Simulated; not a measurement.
# Structural relaxation of HfO2, the end x = 0 of the monoclinic HfO2-TiO2 line (96 atoms), part 2 of 3

How does HfO2, the end x = 0 of the monoclinic HfO2-TiO2 line (96 atoms) relax, and what do bonds, charges and levels look like afterwards?

Kohn-Sham DFT, PBE, PAW (set soft_2), plane waves.

The cell: 32 Hf and 64 O. The host structure and its lattice constant were typed by rule, without a check against the phase diagram. No spin–orbit coupling is included.

So far. Step 3 (Cell and atoms relaxed): The relaxation changed the energy by -12.3 meV/atom, and atoms moved by 0.042 Å r.m.s., 0.083 Å at most.

### 4. Distances and neighbours after relaxation

Bonds before and after, by the cutoffs listed below:

| pair | bonds before | bonds after | mean before (Å) | mean after (Å) | spread before (Å) | spread after (Å) |
| --- | --- | --- | --- | --- | --- | --- |
| O-Hf | 224 | 224 | 2.153 | 2.163 | 0.080 | 0.079 |

Density 9.85 g/cm³, 11.83 Å³ an atom.

Pair distribution functions g(r), in bins of 0.2 Å:

| r (Å) | total | O-O | O-Hf | Hf-Hf |
| --- | --- | --- | --- | --- |
| 2.00 | 1.46 | 0.00 | 3.28 | 0.00 |
| 2.20 | 3.23 | 0.00 | 7.27 | 0.00 |
| 2.40 | 0.00 | 0.00 | 0.00 | 0.00 |
| 2.60 | 1.38 | 3.11 | 0.00 | 0.00 |
| 2.80 | 1.00 | 2.25 | 0.00 | 0.00 |
| 3.00 | 1.05 | 2.37 | 0.00 | 0.00 |
| 3.20 | 0.29 | 0.66 | 0.00 | 0.00 |
| 3.40 | 0.67 | 0.00 | 0.00 | 6.02 |
| 3.60 | 0.97 | 1.08 | 0.54 | 2.24 |
| 3.80 | 1.31 | 0.98 | 1.97 | 0.00 |
| 4.00 | 1.75 | 1.74 | 1.32 | 3.54 |
| 4.20 | 0.86 | 0.79 | 1.16 | 0.00 |
| 4.40 | 1.07 | 0.26 | 2.15 | 0.00 |
| 4.60 | 0.86 | 0.42 | 1.35 | 0.68 |
| 4.80 | 0.88 | 1.08 | 0.91 | 0.00 |
| 5.00 | 0.57 | 0.14 | 1.14 | 0.00 |
| 5.20 | 1.05 | 1.58 | 0.26 | 2.09 |
| 5.40 | 1.50 | 2.17 | 0.95 | 0.97 |
| 5.60 | 0.85 | 1.01 | 0.90 | 0.00 |
| 5.80 | 1.29 | 1.04 | 1.25 | 2.48 |
| 6.00 | 0.53 | 0.49 | 0.59 | 0.40 |
| 6.20 | 0.94 | 1.38 | 0.55 | 0.73 |
| 6.40 | 1.00 | 1.38 | 0.52 | 1.39 |
| 6.60 | 1.12 | 0.41 | 1.63 | 1.94 |
| 6.80 | 1.01 | 1.23 | 0.91 | 0.61 |
| 7.00 | 0.97 | 0.29 | 1.75 | 0.59 |
| 7.20 | 0.57 | 0.68 | 0.54 | 0.27 |
| 7.40 | 1.52 | 1.61 | 1.17 | 2.58 |

Bonds by pair of elements; cutoffs follow the first minimum of g(r), held within bounds set by covalent radii, and pairs that aren't listed don't count as bonded:

| pair A-B | cutoff (Å) | bonds | mean length (Å) | spread (Å) | shortest (Å) | B about A | A about B |
| --- | --- | --- | --- | --- | --- | --- | --- |
| O-Hf | 2.82 | 224 | 2.16 | 0.079 | 2.05 | 3.5 | 7 |

How many atoms have how many bonded neighbours:

| element | mean | 3 | 4 | 7 |
| --- | --- | --- | --- | --- |
| Hf | 7 | 0 | 0 | 32 |
| O | 3.5 | 32 | 32 | 0 |

Bond angles, per cent of each kind in bins of 5°:

| angle (°) | O-Hf-O | Hf-O-Hf |
| --- | --- | --- |
| 70–75 | 23.8 | 0.0 |
| 75–80 | 9.5 | 0.0 |
| 80–85 | 9.5 | 0.0 |
| 85–90 | 14.3 | 0.0 |
| 90–95 | 0.0 | 0.0 |
| 95–100 | 0.0 | 11.1 |
| 100–105 | 4.8 | 33.3 |
| 105–110 | 0.0 | 33.3 |
| 110–115 | 0.0 | 0.0 |
| 115–120 | 14.3 | 0.0 |
| 120–125 | 0.0 | 0.0 |
| 125–130 | 0.0 | 0.0 |
| 130–135 | 4.8 | 11.1 |
| 135–140 | 0.0 | 0.0 |
| 140–145 | 9.5 | 0.0 |
| 145–150 | 0.0 | 11.1 |
| 150–155 | 4.8 | 0.0 |
| 155–160 | 0.0 | 0.0 |
| 160–165 | 0.0 | 0.0 |
| 165–170 | 4.8 | 0.0 |

Bond angles (no mean is given where the spread exceeds 20°):

| angle | count | mean (°) | spread (°) |
| --- | --- | --- | --- |
| O-Hf-O | 672 | - | - |
| Hf-O-Hf | 288 | 112 | 14.9 |

Bond length by coordination (bonds to H left out):

| element | coordination | atoms | mean bond length (Å) |
| --- | --- | --- | --- |
| O | 3 | 32 | 2.09 |
| O | 4 | 32 | 2.22 |

For some of the pairs, g(r) has its first main peak near 2.62 Å (O-O), 2.16 Å (O-Hf) and 3.46 Å (Hf-Hf). Counting bonds as in the table, all Hf atoms have 7 and 50 % of O atoms have 3 and as many 4 bonded neighbours. Bonds at O atoms with 3 neighbours average 2.09 Å, against 2.22 Å at those with 4.

### 5. Single point at the relaxed geometry

The electronic structure is read at the final geometry, in a run of its own.

input.yaml reads:

```yaml
crystal:
  lattice:
    - [10.32208, 2.0e-05, -0.0071]
    - [2.0e-05, 10.42375, 2.0e-05]
    - [-1.78893, 1.0e-05, 10.55359]
  atoms:
    - { symbol: Hf, position: [0.13795, 0.02163, 0.10441] }
    - { symbol: Hf, position: [0.36221, 0.27163, 0.14605] }
    - { symbol: Hf, position: [0.36221, 0.47874, 0.39604] }
    - { symbol: Hf, position: [0.13796, 0.22874, 0.35442] }
    [... 86 atom lines left out ...]
    - { symbol: O, position: [0.96651, 0.83585, 0.82603] }
    - { symbol: O, position: [0.53367, 0.58585, 0.92445] }
    - { symbol: O, position: [0.72466, 0.87879, 0.73857] }
    - { symbol: O, position: [0.77551, 0.6288, 0.51191] }
    - { symbol: O, position: [0.77551, 0.62158, 0.76191] }
    - { symbol: O, position: [0.72466, 0.87158, 0.98857] }
kpoints:
  mp_grid: { grid: [2, 2, 2] }
hamiltonian:
  xc: pbe
scf:
  occupations: { method: fermi_dirac, width: 0.025 }
output:
  forces: true
  stress: true
  populations: true
  dos:
    method: { smearing: { sigma: 0.08 } }
    de: 0.05
    projected: { site_lists: { Hf: [Hf], O: [O] } }
  eigenvalues: true
  write_density: true
  write_potential: true
  volumetric_format: npy
```

On the command line:

```
> dft run input.yaml --threads 6 --pin off --max-ram 102400MiB --backend cuda --events-out ev --progress --plain --runs-dir out
```

Numbers of over 12 decimals in the logs are rounded to 6 here.

What it wrote:

```text
Warning: at least one further symmetry operation maps every atom of the structure, as the run holds it, onto an atom to within 1.73e-5 (fractional), and is not used: to satisfy it, and what else the atoms miss by up to 2.00e-5, twice crystal.symmetry.tolerance (1.0e-5), an atom would have to move by the tolerance or more, and atoms are only ever moved by less. [...]
[...]
GPU FFT provider: cuFFT
GPU libraries: cuBLAS 13.8.2, cuFFT 12.4.0, cuSOLVER 12.3.4
Crystal: 96 atoms, lattice volume = 1135.379 Å³
Basis set: ecut = 420 eV, 22161 PW (Γ), exchange–correlation on 144×144×144 points (8 copies of the dense FFT grid, shifted against one another)
Bands: 730, of which v1, the nominal top of the filled ones, is band 608 counted from 1 (607 counted from 0)
Symmetry: 1 space group operations
[...]
k-points: 8
[...]
GPU buffer pool allocated for 373248 grid points (all kernels)
[...]
SCF iter   1: F=—  HF=-539573.733707 eV  |F-HF|=—  |Δ(HF+E_count)|=         —  Δρ=2.83e-3  dr2=3.67e-2  ethr=1.77e-3  ⟨swp⟩=5.4  Hψ=17604  notcnv=0  defer=611
[...]
SCF iter   9: F=-539573.760031 eV  HF=-539573.760031 eV  |F-HF|=1.49e-8  |Δ(HF+E_count)|=   5.62e-8  Δρ=9.64e-7  dr2=1.38e-8  ethr=8.22e-12  ⟨swp⟩=12.2  Hψ=45524  notcnv=0
SCF 1 converged in 9 iterations: F = -539573.760031 eV  dr2 = 1.38e-8
[...]
SCF converged after 9 iterations
Free energy (F): -539573.760031 eV
[...]
Internal energy: -539573.760031 eV  (E = F + TS)
E sigma→0 (E₀):  -539573.760031 eV
Fermi energy:    15.717605 eV
[...]
--- Forces (eV/Å), atoms counted from 1 ---
  atom   1  Hf    -0.00053526     0.00130369     0.00121294
  atom   2  Hf     0.00044026    -0.00085711    -0.00027418
  atom   3  Hf     0.00039631     0.00115536     0.00172447
  atom   4  Hf    -0.00004459    -0.00024897    -0.00091705
  atom   5  O      0.00102141    -0.00087083     0.00044526
  atom   6  O     -0.00071935    -0.00070788    -0.00005345
  atom   7  O      0.00034986    -0.00045878    -0.00074639
  atom   8  O      0.00058903     0.00109165     0.00004652
  atom   9  O      0.00033089     0.00006010    -0.00036562
  atom  10  O     -0.00058170     0.00032118     0.00056835
  atom  11  O     -0.00038255     0.00030325    -0.00061137
  atom  12  O     -0.00032631    -0.00042480    -0.00019224
  atom  13  Hf    -0.00005145    -0.00097610     0.00085624
  atom  14  Hf     0.00053925    -0.00097748    -0.00004948
[...]
atom  95  O     -0.00002511     0.00014521    -0.00045382
  atom  96  O      0.00041409    -0.00034298    -0.00023877
  max |Σ_I F_I| component: 1.90e-5 eV/Å
--- Stress (GPa, compression-positive) ---
        0.010668      -0.000641      -0.000463
       -0.000641       0.009917      -0.000012
       -0.000463      -0.000012       0.016279
  P = ⅓ Tr σ = 0.0123 GPa (0.123 kbar)
--- Band table (eV; the first three rows and the last of 8) ---
[...]
--- Löwdin populations: 96 sites ---
  site symbol       q [e]
     0     Hf     24.5630
     1     Hf     24.5630
     2     Hf     24.5630
[...]
95      O      6.6940
  spilling = 0.002505 (of n_electrons = 1216.000000)
```

It took 23 s on 1 × NVIDIA H100 80GB HBM3 with 6 threads of AMD EPYC 7R13 (Zen 3), shared host; peak memory 3.1 GiB.

That memory is the host's.

The program notes that the atoms just miss a symmetry operation.

Read from the output:

```
free energy                                      : -539573.7600 eV
free energy per atom                             : -5620.5600 eV/atom
SCF cycles                                       : 9
pressure                                         : 0.01229 GPa
r.m.s. force component                           : 0.0007 eV/Å
longest force                                    : 0.00223 eV/Å
Fermi energy                                     : 15.72 eV
gap (highest filled to lowest empty level) : 4.04 eV
spilling of the projection                       : 0.002505
```

Löwdin charges by element and coordination (they lack the spilled electrons, 0.032 e an atom on average):

| element | coordination | atoms | mean charge (e) | spread | least | most |
| --- | --- | --- | --- | --- | --- | --- |
| Hf | all | 32 | 1.44 | 0 | 1.44 | 1.44 |
| O | all | 64 | -0.671 | 0.0231 | -0.694 | -0.648 |
| O | 3 | 32 | -0.648 | 0 | -0.648 | -0.648 |
| O | 4 | 32 | -0.694 | 0 | -0.694 | -0.694 |

Density of states as counts of states in windows of 1 eV (from the Fermi level), total and the larger projections:

| from (eV) | to (eV) | total | O p | Hf d |
| --- | --- | --- | --- | --- |
| -10 | -8 | 0.0 | 0.0 | 0.0 |
| -8 | -7 | 6.6 | 4.5 | 1.5 |
| -7 | -6 | 72.2 | 50.5 | 17.4 |
| -6 | -5 | 72.5 | 54.4 | 14.3 |
| -5 | -4 | 70.8 | 57.8 | 9.6 |
| -4 | -3 | 100.3 | 87.9 | 8.8 |
| -3 | -2 | 61.3 | 57.3 | 2.6 |
| -2 | -1 | 0.2 | 0.2 | 0.0 |
| -1 | 1 | 0.0 | 0.0 | 0.0 |
| 1 | 2 | 0.1 | 0.0 | 0.1 |
| 2 | 3 | 32.8 | 3.8 | 27.3 |
| 3 | 4 | 63.9 | 7.5 | 52.2 |
| 4 | 5 | 64.1 | 7.7 | 48.5 |

Between -26 and -10 eV lie 576 more states.

The stored curve holds about 960 of the 1216 electrons; the rest, give or take the few that broadening carries across the Fermi level, lie in deeper levels below its range.

The levels nearest the highest filled one (over half full), pooled over k-points and spins:

| level less the highest filled one (eV) | occupation |
| --- | --- |
| -0.114 | 2 |
| -0.114 | 2 |
| -0.0847 | 2 |
| -0.0408 | 2 |
| -0.0407 | 2 |
| 0 | 2 |
| 4.04 | 0 |
| 4.14 | 0 |
| 4.14 | 0 |
| 4.26 | 0 |
| 4.26 | 0 |
| 4.27 | 0 |

Electrostatic potential energy in the ac plane at fractional y = 0.122, with atoms of O within 0.2 Å of it. With pseudopotentials it is smooth inside the atoms' cores, unlike the true potential.

Ten even steps from '_' (-26 eV) to '@' (19 eV), each cell a mean:
```
**++**@@@@@@**::::**@@@@@@@@%%++++%%@@@@%%==::--%%@@@@@@@@
::__==%%%%%%%%%%%%@@@@@@@@@@==....**%%%%%%%%%%@@@@@@@@@@##
====**######%%@@@@@@@@@@@@@@**--++######%%%%@@@@@@@@@@@@%%
@@%%%%######%%@@%%@@@@@@@@@@@@@@%%######%%%%%%%%@@@@@@@@@@
@@@@%%%%##%%##--..--@@@@@@@@@@@@@@%%##%%%%++::::**@@@@@@@@
@@@@@@@@@@@@++____..%%@@@@@@@@@@@@@@%%@@%%::____++@@@@@@@@
##**##@@@@@@**::::**@@@@@@@@@@****%%@@@@%%==::--%%@@@@@@@@
--..==%%%%%%%%%%%%@@@@@@@@@@++..::##%%%%%%%%%%@@@@@@@@@@%%
++==####**##%%@@@@@@@@@@@@@@##==++########%%@@@@@@@@@@@@@@
@@%%##****##%%%%%%@@@@@@@@@@@@@@%%##****##%%%%%%@@@@@@@@@@
@@@@%%####%%##--::==@@@@@@@@@@@@%%%%####%%++::::##@@@@@@@@
@@@@@@%%%%@@++____..%%@@@@@@@@@@@@%%%%%%%%::____++@@@@@@@@
**++**@@@@@@**::::**@@@@@@@@%%++++%%@@@@%%==::--%%@@@@@@@@
::__==%%%%%%%%%%%%@@@@@@@@@@==__..**%%%%%%%%%%@@@@@@@@@@##
====**######%%@@@@@@@@@@@@@@**--++######%%%%@@@@@@@@@@@@%%
@@%%%%######%%@@%%@@@@@@@@@@@@@@%%######%%%%%%%%@@@@@@@@@@
@@@@%%%%##%%##--..--@@@@@@@@@@@@@@%%##%%%%++::::**@@@@@@@@
@@@@@@@@@@@@++____..%%@@@@@@@@@@@@@@%%@@%%::____++@@@@@@@@
##**##@@@@@@**::::**@@@@@@@@@@****%%@@@@%%==::--%%@@@@@@@@
--..==%%%%%%%%%%%%@@@@@@@@@@++..::##%%%%%%%%%%@@@@@@@@@@%%
++==####**##%%@@@@@@@@@@@@@@##==++########%%@@@@@@@@@@@@@@
@@%%##****##%%%%%%@@@@@@@@@@@@@@%%##****##%%%%%%@@@@@@@@@@
@@@@%%####%%##--::==@@@@@@@@@@@@%%%%####%%++::::##@@@@@@@@
@@@@@@%%%%@@++____..%%@@@@@@@@@@@@%%%%%%%%::____++@@@@@@@@
```
Columns run along a (10.3 Å; values clipped at the 3rd and 97th percentile), rows up along c (10.7 Å). Atoms in or near the plane, at fractional coordinates: O at (0.28, 0.01), O at (0.28, 0.26), O at (0.28, 0.51), O at (0.28, 0.76), O at (0.78, 0.01), O at (0.78, 0.26), O at (0.78, 0.51), O at (0.78, 0.76).

Valence density in the ac plane at fractional y = 0.122, with atoms of O within 0.2 Å of it. It is the smooth field of the valence electrons, not physical close to the nuclei.

Values in e/Å³, 13 rows by 16 columns, each cell a mean:
```
2.5 1.5 0.3 0.8 2.0 0.6 0.1 0.5 2.5 1.5 0.3 0.8 2.0 0.6 0.1 0.5
1.8 0.9 0.3 0.2 0.3 0.2 0.1 0.5 1.8 0.9 0.3 0.2 0.3 0.2 0.1 0.5
0.2 0.2 0.2 0.9 3.8 1.6 0.2 0.1 0.2 0.2 0.2 0.9 3.8 1.6 0.2 0.1
1.4 0.9 0.3 1.1 3.6 1.1 0.1 0.3 1.4 0.9 0.3 1.1 3.6 1.1 0.1 0.3
2.1 1.1 0.4 0.3 0.3 0.2 0.1 0.5 2.1 1.1 0.4 0.3 0.3 0.2 0.1 0.5
0.2 0.3 0.3 0.6 2.3 1.0 0.1 0.1 0.2 0.3 0.3 0.6 2.3 1.0 0.1 0.1
0.9 0.7 0.2 1.4 4.9 1.6 0.1 0.2 0.9 0.7 0.2 1.4 4.9 1.6 0.1 0.2
3.2 1.6 0.3 0.3 0.4 0.2 0.1 0.7 3.2 1.6 0.3 0.3 0.4 0.2 0.1 0.7
0.5 0.4 0.3 0.4 1.2 0.6 0.1 0.2 0.5 0.4 0.3 0.4 1.2 0.6 0.1 0.2
0.4 0.4 0.2 1.4 5.5 1.9 0.2 0.1 0.4 0.4 0.2 1.4 5.5 1.9 0.2 0.1
2.5 1.4 0.3 0.5 1.0 0.3 0.1 0.5 2.5 1.4 0.3 0.5 1.0 0.3 0.1 0.5
0.8 0.6 0.4 0.3 0.5 0.3 0.1 0.3 0.8 0.6 0.4 0.3 0.5 0.3 0.1 0.3
0.2 0.3 0.2 1.3 5.1 1.9 0.2 0.1 0.2 0.3 0.2 1.3 5.1 1.9 0.2 0.1
```
Columns run along a (10.3 Å), rows up along c (10.7 Å). Atoms in or near the plane, at fractional coordinates: O at (0.28, 0.01), O at (0.28, 0.26), O at (0.28, 0.51), O at (0.28, 0.76), O at (0.78, 0.01), O at (0.78, 0.26), O at (0.78, 0.51), O at (0.78, 0.76).

Mean Löwdin charges: Hf +1.44, O -0.67 e. The largest share in the top eV of filled states is O p (94 % of the projected weight), and in the lowest eV of empty states Hf d (85 % of the projected weight).

A closer look about Hf50, picked at random: 10 atoms, nearest first, numbered in the order of the input, with positions taken from that point.

| atom | x | y | z | distance (Å) | bonds | Löwdin charge (e) |
| --- | --- | --- | --- | --- | --- | --- |
| Hf50 | 0.00 | 0.00 | 0.00 | 0.00 | 7 | 1.44 |
| O54 | 1.20 | 1.49 | -0.74 | 2.05 | 3 | -0.65 |
| O5 | 1.72 | -1.12 | 0.30 | 2.07 | 3 | -0.65 |
| O55 | 0.75 | 0.67 | 1.90 | 2.15 | 3 | -0.65 |
| O58 | -0.65 | -1.49 | -1.42 | 2.16 | 4 | -0.69 |
| O57 | -1.59 | 1.12 | 0.98 | 2.17 | 4 | -0.69 |
| O72 | -1.14 | 1.04 | -1.66 | 2.27 | 4 | -0.69 |
| O59 | -1.10 | -1.56 | 1.22 | 2.27 | 4 | -0.69 |
| Hf4 | 2.47 | -0.45 | 2.20 | 3.34 | 7 | 1.44 |
| Hf51 | -0.45 | 2.16 | 2.64 | 3.44 | 7 | 1.44 |

The column of bonds counts only the pairs O-Hf within 2.82 Å; other neighbours, such as metal atoms beside each other in a compound, aren't counted, and periodic images can show an atom twice.

### 6. K-mesh 3×3×2

A denser mesh tests the sampling of the Brillouin zone.

Changes to input.yaml since step 5:

```diff
@@ -8,3 +8,3 @@
 kpoints:
-  mp_grid: { grid: [2, 2, 2] }
+  mp_grid: { grid: [3, 3, 2] }
 hamiltonian:
@@ -22,4 +22 @@
   eigenvalues: true
-  write_density: true
-  write_potential: true
-  volumetric_format: npy
```

What it wrote:

```text
[...]
GPU FFT provider: cuFFT
GPU libraries: cuBLAS 13.8.2, cuFFT 12.4.0, cuSOLVER 12.3.4
Crystal: 96 atoms, lattice volume = 1135.379 Å³
Basis set: ecut = 420 eV, 22161 PW (Γ), exchange–correlation on 144×144×144 points (8 copies of the dense FFT grid, shifted against one another)
Bands: 730, of which v1, the nominal top of the filled ones, is band 608 counted from 1 (607 counted from 0)
Symmetry: 1 space group operations
[...]
k-points: 10 of 18 (time reversal used)
[...]
GPU buffer pool allocated for 373248 grid points (all kernels)
[...]
SCF iter   1: F=—  HF=-539573.736075 eV  |F-HF|=—  |Δ(HF+E_count)|=         —  Δρ=2.83e-3  dr2=3.68e-2  ethr=1.77e-3  ⟨swp⟩=5.3  Hψ=22020  notcnv=0  defer=804
[...]
SCF iter   8: F=—  HF=-539573.762063 eV  |F-HF|=—  |Δ(HF+E_count)|=   1.02e-6  Δρ=5.54e-6  dr2=3.49e-7  ethr=8.56e-11  ⟨swp⟩=2.0  Hψ=10950  notcnv=0  defer=921
SCF iter   9: F=-539573.762063 eV  HF=-539573.762063 eV  |F-HF|=1.46e-8  |Δ(HF+E_count)|=   5.52e-8  Δρ=8.87e-7  dr2=1.24e-8  ethr=8.22e-12  ⟨swp⟩=9.0  Hψ=35353  notcnv=0
SCF 1 converged in 9 iterations: F = -539573.762063 eV  dr2 = 1.24e-8
[...]
SCF converged after 9 iterations
Free energy (F): -539573.762063 eV
[...]
Internal energy: -539573.762063 eV  (E = F + TS)
E sigma→0 (E₀):  -539573.762063 eV
Fermi energy:    15.722425 eV
[...]
Σ components = -539573.762063   (vs F -539573.762063, Δ=0.00e0)
--- Forces (eV/Å), atoms counted from 1 ---
  atom   1  Hf    -0.00050002     0.00124733     0.00117638
  atom   2  Hf     0.00040699    -0.00091268    -0.00023266
  atom   3  Hf     0.00036128     0.00121185     0.00176037
  atom   4  Hf    -0.00001162    -0.00019254    -0.00095870
[...]
atom  96  O      0.00042082    -0.00029414    -0.00020442
  max |Σ_I F_I| component: 1.88e-5 eV/Å
--- Stress (GPa, compression-positive) ---
        0.011868      -0.000642       0.000104
       -0.000642       0.007012      -0.000013
        0.000104      -0.000013       0.016326
  P = ⅓ Tr σ = 0.0117 GPa (0.117 kbar)
--- Band table (eV; the first three rows and the last of 10) ---
[...]
--- Löwdin populations: 96 sites ---
  site symbol       q [e]
     0     Hf     24.5631
     1     Hf     24.5630
     2     Hf     24.5631
[...]
95      O      6.6940
  spilling = 0.002505 (of n_electrons = 1216.000000)
```

Wall time 24 s (1 × NVIDIA H100 80GB HBM3 with 6 threads); peak memory 3.1 GiB; 32 s of CPU time.

That memory is the host's.

Geometry and reference: those of the single point at the relaxed geometry.

Forces differ from those of the single point at the relaxed geometry by 0.041 meV/Å r.m.s.

### 7. Coarser k-mesh (Γ alone)

 Besides, the k-mesh goes from 2×2×2 to 1×1×1.

Changes to input.yaml since step 6:

```diff
@@ -8,3 +8,3 @@
 kpoints:
-  mp_grid: { grid: [3, 3, 2] }
+  mp_grid: { grid: [1, 1, 1] }
 hamiltonian:
```

What it wrote:

```text
[...]
device memory: the entry about to start is reckoned to put 4.7 GiB on a device that reports 11.1 GiB free
GPU FFT provider: cuFFT
GPU libraries: cuBLAS 13.8.2, cuFFT 12.4.0, cuSOLVER 12.3.4
Crystal: 96 atoms, lattice volume = 1135.379 Å³
Basis set: ecut = 420 eV, 22161 PW (Γ), exchange–correlation on 144×144×144 points (8 copies of the dense FFT grid, shifted against one another)
Bands: 730, of which v1, the nominal top of the filled ones, is band 608 counted from 1 (607 counted from 0)
Symmetry: 1 space group operations
[...]
k-points: 1
[...]
GPU buffer pool allocated for 373248 grid points (all kernels)
[...]
SCF iter   1: F=—  HF=-539573.452366 eV  |F-HF|=—  |Δ(HF+E_count)|=         —  Δρ=2.75e-3  dr2=3.30e-2  ethr=1.77e-3  ⟨swp⟩=5.0  Hψ=2199  notcnv=0  defer=80
[...]
SCF iter   8: F=—  HF=-539573.478937 eV  |F-HF|=—  |Δ(HF+E_count)|=   1.35e-6  Δρ=6.41e-6  dr2=4.10e-7  ethr=7.20e-11  ⟨swp⟩=2.0  Hψ=1197  notcnv=0  defer=95
SCF iter   9: F=-539573.478937 eV  HF=-539573.478937 eV  |F-HF|=1.37e-8  |Δ(HF+E_count)|=   6.80e-8  Δρ=1.15e-6  dr2=1.64e-8  ethr=8.22e-12  ⟨swp⟩=9.0  Hψ=3599  notcnv=0
SCF 1 converged in 9 iterations: F = -539573.478937 eV  dr2 = 1.64e-8
[...]
SCF converged after 9 iterations
Free energy (F): -539573.478937 eV
[...]
Internal energy: -539573.478937 eV  (E = F + TS)
E sigma→0 (E₀):  -539573.478937 eV
Fermi energy:    15.716183 eV
[...]
Σ components = -539573.478937   (vs F -539573.478937, Δ=0.00e0)
--- Forces (eV/Å), atoms counted from 1 ---
  atom   1  Hf    -0.00948483     0.00957716    -0.00124884
  atom   2  Hf     0.00938067     0.00741294     0.00217965
  atom   3  Hf     0.00932711    -0.00712640     0.00418124
  atom   4  Hf    -0.00897989    -0.00852210    -0.00337656
[...]
atom  96  O     -0.00660952    -0.00153334    -0.00451774
  max |Σ_I F_I| component: 1.73e-5 eV/Å
--- Stress (GPa, compression-positive) ---
       -0.020635      -0.000639      -0.065009
       -0.000639      -0.028601      -0.000010
       -0.065009      -0.000010       0.162117
  P = ⅓ Tr σ = 0.0376 GPa (0.376 kbar)
--- Band table (eV) ---
[...]
--- Löwdin populations: 96 sites ---
  site symbol       q [e]
     0     Hf     24.5594
     1     Hf     24.5594
     2     Hf     24.5594
[...]
95      O      6.6959
  spilling = 0.002504 (of n_electrons = 1216.000000)
```

Wall time 6.5 s (1 × NVIDIA H100 80GB HBM3 with 6 threads); peak memory 1.2 GiB.

That memory is the host's; the program planned up to 4.7 GiB on the GPU.

Geometry and reference: those of the single point at the relaxed geometry.

Forces differ from those of the single point at the relaxed geometry by 5.5 meV/Å r.m.s.; the energy by +2.9 meV/atom and the pressure by +0.025 GPa.

[end of part 2 of 3]

[Logs are printed without paths, hosts, clocks, repeated set-up lines and the standing remarks that a program may print on its own settings, such as how far it seeks lower states.]

[Hosts, paths, dates, database ids (printed as entryN), source tags and the programs' standing remarks are cut or masked in the printed files.]
